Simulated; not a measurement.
Records of electronic-structure calculations.

## LaIrS3 (built on the sites of a database entry of LaCoO3): relaxing the cell for a phonon run

Symmetry: Pm-3m, No. 221, cubic system. The conventional cell has a = 4.634 Å, b = 4.634 Å, c = 4.634 Å, α = 90.00°, β = 90.00°, γ = 90.00°. Nearest to La lie 12 S at 3.28 Å. Nearest to Ir lie 6 S at 2.32 Å. Nearest to S lie 2 Ir at 2.32 Å and 4 La at 3.28 Å. Farther neighbours and most contacts between anions are not listed.

```
method                                       : DFT PBEsol, scalar-relativistic, plane waves, PseudoDojo norm-conserving pseudopotentials
program                                      : unnamed code
settings of one run                          : cutoff 1496.63 eV, 8×8×8 k-mesh, Methfessel-Paxton occupations, smearing width 0.2 eV
cost                                         : 4 runs, 2.2 min in all on 8 threads of Arm Neoverse N1, shared host (the runs of this entry)
notes                                        : The structure was built from a prototype and need not be the compound’s stable phase. Spin-orbit coupling is left out, which can matter for the heavy elements here. The starting cell was built on a prototype and not taken from a measurement, so the phase need not exist.
space group after relaxation (within 0.01 Å) : Pm-3m
lattice constant a                           : 4.634 Å
lattice constant b                           : 4.634 Å
lattice constant c                           : 4.634 Å
volume per atom                              : 19.9 Å³
```

The forces vanish by symmetry and the pressure is -0.004 GPa, within the tolerances set. The cell now holds 19.91 Å³/atom. The relaxation keeps the symmetry of its start, so it says nothing on stability against lower symmetry.

[Logs are printed without paths, hosts, clocks, repeated set-up lines and the standing remarks that a program may print on its own settings, such as how far it seeks lower states.]

[Hosts, paths, dates, database ids (printed as entryN), source tags and the programs' standing remarks are cut or masked in the printed files.]
